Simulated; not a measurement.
# C(110) slab, H on the bottom face (90 atoms): cheaper and dearer calculations compared, part 2 of 2

Aim: see how far forces, energy and gap of C(110) slab, H on the bottom face (90 atoms) move when the settings change, and what each change costs. A setting counts as converged where the r.m.s. difference of forces stays under 1 % of the r.m.s. force.

Kohn-Sham DFT, PBE+D4, PAW (set soft_2), plane waves.

The cell: 60 C and 30 H. Beside vacuum, support functions can miss their usual error bounds without a warning. The main run has no spin polarisation. Sampling is at Γ alone, for a cell whose shortest periodic width is 11 Å.

So far. Step 10 (Support functions low): Forces differ from the reference by 4.5 meV/Å r.m.s., 0.22 % of their size, well within a tolerance of 1 %; the energy by -3.5 meV/atom. It took 88 s and 15 cycles; the reference's time can't be set against it, since the two runs asked for unlike analyses. Step 11 (Other settings): Forces differ from the reference by 0.017 meV/Å r.m.s., 9.0e-4 % of their size, well within a tolerance of 1 %.

In doubt: a hybrid run on one k-point (step 4), which bears on gaps, levels and energies.

## Step 12: All settings compared

Differences are against the plane-wave reference (Kohn-Sham DFT, PBE+D4, PAW (set soft_2), plane waves), whose r.m.s. force component is 2.02 eV/Å. Energies are set beside the reference only for runs with its functional, potentials and electron count. Times are for 4 threads of Arm Neoverse V2, shared host. The reference's time includes grids, which some other runs skip.

```
                                                                             run  Δ force, r.m.s. (meV/Å)  share of r.m.s. force (%)  Δ energy (meV/atom)  Δ gap (eV)  cycles     time  host memory (GiB)
                                                                       reference                        -                          -                    -           -      17     23 s                1.6
                                                                  dispersion off                     14.3                      0.707                    -           0      17     21 s                1.6
                                                             functional HSE06+D4                      361                       17.8                    -       0.453      34  3.9 min                3.5
                                                                   cutoff 200 eV                      750                       37.1                 1088      -0.051      20    9.8 s               0.70
                                                   functional r2SCAN+D4 (500 eV)                      128                       6.34                    -      0.0355      18     73 s                4.4
                                  isolated slab (cell lengthened by the program)                     18.7                      0.922                 3.38      0.0021      18     52 s                2.9
                                                                   cutoff 500 eV                     3.44                       0.17                -2.70      1.0e-4      19     31 s                2.0
                                                          support functions high                     4.12                      0.204                -3.55           0      28  7.3 min                6.1
                                                           support functions low                     4.46                      0.221                -3.54           0      15     88 s                2.9
scf.mixing.algorithm = "anderson", scf.mixing.beta = 0.9 and scf.mixing.ndim = 2                    0.017                     9.0e-4                    0           0      55   14 min                1.7
```

## Step 13: What the reference run shows

The comparisons rest on this run, so its electronic structure is set out here.

Neighbours are counted within 1.85 Å (C-C), 1.34 Å (C-H).

Length of the force by element and coordination:

```
element  coordination  atoms  mean length of the force (eV/Å)  spread  least  most
      C           all     60                             4.09    1.12  0.789  5.91
      C             3     30                             4.81   0.448   4.08  5.91
      C             4     30                             3.36    1.12  0.789  5.57
      H           all     30                            0.804   0.545  0.116  2.88
```

Löwdin charges by element and coordination (they lack the spilled electrons, 0.026 e an atom on average):

```
element  coordination  atoms  mean charge (e)  spread   least     most
      C           all     60          -0.0339  0.0503  -0.101   0.0346
      C             3     30           0.0156  0.0097  -0.004   0.0346
      C             4     30          -0.0833  0.0088  -0.101  -0.0668
      H           all     30            0.146    0.01   0.128    0.172
```

By region:

```
  region  atoms  mean length of the force (eV/Å)
    slab     60                             4.09
hydrogen     30                            0.804
```

Density of states as counts of states in windows of 1 eV (from the Fermi level), total and the larger projections:

```
from (eV)  to (eV)  total  slab   C p  H s  hydrogen  C s
      -10       -9    8.1   7.6   5.0  0.5       0.5  2.6
       -9       -8   21.9  18.5  15.2  3.2       3.2  3.3
       -8       -7   10.4   8.9   8.1  1.4       1.4  0.8
       -7       -6   26.7  23.5  21.4  3.1       3.1  2.1
       -6       -5   29.5  26.3  24.3  3.0       3.0  2.0
       -5       -4   28.4  25.0  23.9  3.2       3.2  1.1
       -4       -3   18.9  17.6  17.1  1.2       1.2  0.6
       -3       -2    0.4   0.4   0.4  0.0       0.0  0.0
       -2       -1   13.4  12.2  11.7  1.1       1.1  0.5
       -1        0   22.2  20.9  19.3  1.0       1.0  1.6
        0        1   24.0  22.9  19.6  0.8       0.8  3.3
        1        2    3.2   3.0   2.6  0.2       0.2  0.4
        2        3    4.8   3.1   2.7  0.5       0.5  0.4
        3        4    8.0   2.0   1.2  1.8       1.8  0.8
        4        5   11.0   2.4   1.4  2.3       2.3  1.0
```

Between -20 and -10 eV lie 90 more states.

The levels nearest the highest filled one (over half full), pooled over k-points and spins:

```
level less the highest filled one (eV)  occupation
                                -0.134           2
                                -0.118           2
                               -0.0954           2
                               -0.0302           2
                                -0.015           2
                                     0           2
                                 0.674           0
                                 0.676           0
                                 0.693           0
                                 0.723           0
                                 0.847           0
                                 0.883           0
```

Planar average of the electrostatic potential energy along the normal, with the Fermi level as zero, after a running mean with a triangular window 4 Å wide at its base:

```
height (Å)  potential energy (eV)
       0.0                   4.59
       0.4                   4.47
       0.7                   4.39
       1.2                   4.27
       1.6                   4.15
       2.1                   4.03
       2.4                   3.94
       2.8                   3.82
       3.2                   3.68
       3.5                   3.57
       4.0                   3.28
       4.4                   2.70
       4.9                   1.59
       5.2                   0.41
       5.6                  -1.77
       6.0                  -4.18
       6.3                  -5.86
       6.8                  -8.12
       7.2                  -8.96
       7.7                  -8.50
       8.0                  -7.68
       8.4                  -5.34
       8.8                  -2.09
       9.1                  -0.10
       9.6                   2.30
      10.0                   4.13
      10.5                   5.12
      10.8                   5.33
      11.2                   5.35
      11.6                   5.27
      11.9                   5.20
      12.4                   5.08
      12.8                   4.96
      13.3                   4.84
      13.6                   4.76
      14.0                   4.63
```

Electrostatic potential energy in the cb plane at fractional x = 0.000, with atoms of C and H within 0.2 Å of it. With pseudopotentials it is smooth inside the atoms' cores, unlike the true potential.

Ten even steps from '0' (-45 eV) to '9' (5 eV), each cell a mean:
```
9999999999999999888986102799999999999999
9999999999999999999998768999999999999999
9999999999999999999999999999999999999999
9999999999999999998888999999999999999999
9999999999999999985247999999999999999999
9999999999999999871004889999999999999999
9999999999999998522015325899999999999999
9999999999999998416775001799999999999999
9999999999999999889987103899999999999999
9999999999999999999998778999999999999999
9999999999999999999999999999999999999999
9999999999999999998888999999999999999999
9999999999999999986347999999999999999999
9999999999999999871003889999999999999999
9999999999999998632014435899999999999999
9999999999999998416665001799999999999999
9999999999999999888986102799999999999999
9999999999999999999998778999999999999999
9999999999999999999999999999999999999999
9999999999999999998889999999999999999999
9999999999999999985347999999999999999999
9999999999999999871004889999999999999999
9999999999999998522015436899999999999999
9999999999999998416664001799999999999999
```
Columns run along c (14.2 Å; values clipped at the 3rd and 97th percentile), rows up along b (10.7 Å). Atoms in or near the plane, at fractional coordinates: C at (0.49, 0.09), C at (0.58, 0.00), C at (0.49, 0.42), C at (0.58, 0.34), C at (0.49, 0.75), C at (0.58, 0.67), H at (0.43, 0.03), H at (0.42, 0.36), H at (0.42, 0.69).

Valence density in the cb plane at fractional x = 0.000, with atoms of C and H within 0.2 Å of it. It is the smooth field of the valence electrons, not physical close to the nuclei.

Ten steps, logarithmic in the rise over the least value, from '0' (0.0 e/Å³) to '9' (1.9 e/Å³), each cell a mean:
```
0000000000000013455567998642100000000000
0000000000000012233346787531000000000000
0000000000000001234444555421000000000000
0000000000000001245665433221000000000000
0000000000000012468987543321000000000000
0000000000000013689998765431000000000000
0000000000000025899999998642100000000000
0000000000000025798888999742100000000000
0000000000000013455567998642100000000000
0000000000000012233346776531000000000000
0000000000000001233444554321000000000000
0000000000000001245665433211000000000000
0000000000000012357887543211000000000000
0000000000000013579998765421000000000000
0000000000000025799999998642000000000000
0000000000000025898889999742100000000000
0000000000000013565567998642100000000000
0000000000000012333346777531000000000000
0000000000000001234444554321000000000000
0000000000000001245665433210000000000000
0000000000000012468987543211000000000000
0000000000000013579998765421000000000000
0000000000000025799999987632000000000000
0000000000000025798889998742100000000000
```
Columns run along c (14.2 Å), rows up along b (10.7 Å). Atoms in or near the plane, at fractional coordinates: C at (0.49, 0.09), C at (0.58, 0.00), C at (0.49, 0.42), C at (0.58, 0.34), C at (0.49, 0.75), C at (0.58, 0.67), H at (0.43, 0.03), H at (0.42, 0.36), H at (0.42, 0.69).

Mean Löwdin charges: C -0.03, H +0.15 e (they miss 0.87 % of the electrons, so they add up to more than the cell's charge). Charges this small depend on the projection, at times even in sign. The largest share in the top eV of filled states is C p (87 % of the projected weight), and in the lowest eV of empty states C p (83 % of the projected weight). The potential slopes across the vacuum by 0.28 eV/Å: the slab bears a dipole, and with periodic images along the normal there is no flat vacuum level to read.

## Step 14: Distances and neighbours

Bonds and neighbours are counted at the geometry of the runs.

Normalised to the volume that the atoms fill. Pair distribution functions g(r), in bins of 0.2 Å:

```
r (Å)  total   C-C   C-H   H-H
 1.00   0.93  0.00  2.08  0.00
 1.20   0.49  0.00  1.09  0.00
 1.40   0.18  0.41  0.00  0.00
 1.60   1.94  4.36  0.00  0.00
 1.80   0.30  0.00  0.00  2.75
 2.00   0.18  0.00  0.03  1.49
 2.20   1.06  0.00  2.38  0.00
 2.40   0.60  0.87  0.00  1.98
 2.60   2.08  2.70  1.26  2.83
 2.80   0.88  0.09  1.90  0.00
 3.00   1.07  2.08  0.34  0.00
 3.20   0.09  0.00  0.19  0.00
 3.40   0.47  0.00  1.05  0.04
 3.60   0.45  0.60  0.13  1.15
 3.80   0.30  0.65  0.03  0.00
 4.00   0.57  0.35  0.70  0.90
 4.20   0.28  0.03  0.57  0.14
 4.40   1.30  1.56  0.80  2.28
 4.60   0.59  0.87  0.47  0.00
 4.80   0.06  0.01  0.11  0.00
 5.00   0.59  0.28  0.88  0.66
 5.20   0.43  0.44  0.40  0.52
 5.40   0.32  0.12  0.59  0.00
 5.60   0.25  0.46  0.10  0.00
 5.80   0.38  0.44  0.32  0.41
 6.00   0.07  0.02  0.13  0.03
 6.20   0.31  0.41  0.00  1.16
 6.40   0.56  0.45  0.71  0.36
```

Bonds by pair of elements; cutoffs follow the first minimum of g(r), held within bounds set by covalent radii, and pairs that aren't listed don't count as bonded:

```
pair A-B  cutoff (Å)  bonds  mean length (Å)  spread (Å)  shortest (Å)  B about A  A about B
     C-C        1.85     90             1.55       0.032          1.47          3          3
     C-H        1.34     30             1.09       0.026          1.03        0.5          1
```

How many atoms have how many bonded neighbours:

```
element  mean   1   3   4
      C   3.5   0  30  30
      H     1  30   0   0
```

Counting bonds as in the table, 50 % of C atoms have 3 and as many 4 and all H atoms have 1 bonded neighbour.

Local excerpt of 11 atoms (numbers count through the whole input) about C23, which bears the longest force among the free atoms; x, y, z are measured from there.

```
atom      x      y      z  distance (Å)  bonds  Löwdin charge (e)     Fx     Fy  Fz (eV/Å)
 C23   0.00   0.00   0.00          0.00      3               0.00   0.71  -5.61      -1.67
 C22   0.03   0.86  -1.28          1.54      4              -0.09  -0.67   2.01       2.17
 C20   1.26  -0.95  -0.03          1.58      3               0.02   0.60   5.07      -0.99
 C12  -1.27  -0.97  -0.03          1.60      3               0.01   0.74   5.82      -0.64
 H72  -0.02   0.24  -2.16          2.18      1               0.15   0.10  -0.53      -0.70
 C21  -1.27   1.72  -1.25          2.47      4              -0.07   1.10  -1.15       0.91
 C59  -2.48  -0.04   0.00          2.48      3               0.01  -0.68  -4.72      -1.60
 C33   1.29   1.72  -1.28          2.50      4              -0.07  -0.46  -0.88       1.60
  C9  -1.26  -1.81  -1.26          2.54      4              -0.09   1.49  -3.07       0.82
 C17   1.26  -1.87  -1.26          2.58      4              -0.07   0.30  -0.15       0.71
 C35   2.59  -0.08  -0.03          2.59      3               0.02  -1.21  -4.05      -1.76
```

The column of bonds counts only the pairs C-C within 1.85 Å, C-H within 1.34 Å; other neighbours, such as metal atoms beside each other in a compound, aren't counted, and periodic images can show an atom twice.

## Step 15: Results

| Property | Result |
| --- | --- |
| free energy per atom | -171.9940 eV/atom |
| r.m.s. force component | 2.024 eV/Å |
| gap (highest filled to lowest empty level) | 0.6742 eV |
| wall time of the 10 DFT runs | 31 min |

Tightening the reference moves its forces by 0.17 % with a cutoff of 500 eV and 0.92 % with cutting off the images along the normal, within the tolerance. No finished run tests a denser k-mesh on its own, so convergence there is open. Of the other numerical variants, scf.mixing.algorithm = "anderson", scf.mixing.beta = 0.9 and scf.mixing.ndim = 2 (9.0e-4 %), support functions high (0.20 %) and support functions low (0.22 %) stay within 1 % of the reference; cutoff 200 eV (37 %) lies over 1 %. Among the changes of functional, dispersion, potentials or spin set against this reference that can be judged, functional r2SCAN+D4 (500 eV) moves the forces most, by 128 meV/Å r.m.s. (6.3 %). Left aside here: functional HSE06+D4 (361 meV/Å). At 90 atoms the fastest of the runs at a preset level, support functions low, takes roughly 3.9 times the time of plane waves (whose run also made extra analyses, so the like-for-like ratio is larger), in 15 SCF cycles against 17. Differences between support functions and plane waves include what basis error the plane-wave run still has. The gap changes by +0.45 eV with HSE06 (besides, the parameters of the dispersion term change with the functional).

In the run with isolated slab (cell lengthened by the program): the potential stands 6.27 eV above the highest filled level over the upper face and 3.40 eV under the lower one, a reading of the ionisation potential at this level on the run's k-points; the difference is the slab's dipole. In the reference run: the highest filled and lowest empty levels differ by 0.674 eV at Γ alone; the mesh holds the band edges only if they fold onto it, so the gap at this level can be narrower or closed, and states at the surface or the caps may set it. Counting bonds as in the table, 50 % of C atoms have 3 and as many 4 and all H atoms have 1 bonded neighbour.

**Limits.** The geometry was built by rule, was displaced at random and isn't relaxed at this level: its force components are 2.0 eV/Å r.m.s. The slab bears a dipole and has periodic images along its normal, so a spurious field crosses the vacuum.

[Logs are printed without paths, hosts, clocks, repeated set-up lines and the standing remarks that a program may print on its own settings, such as how far it seeks lower states.]

[Hosts, paths, dates, database ids (printed as entryN), source tags and the programs' standing remarks are cut or masked in the printed files.]
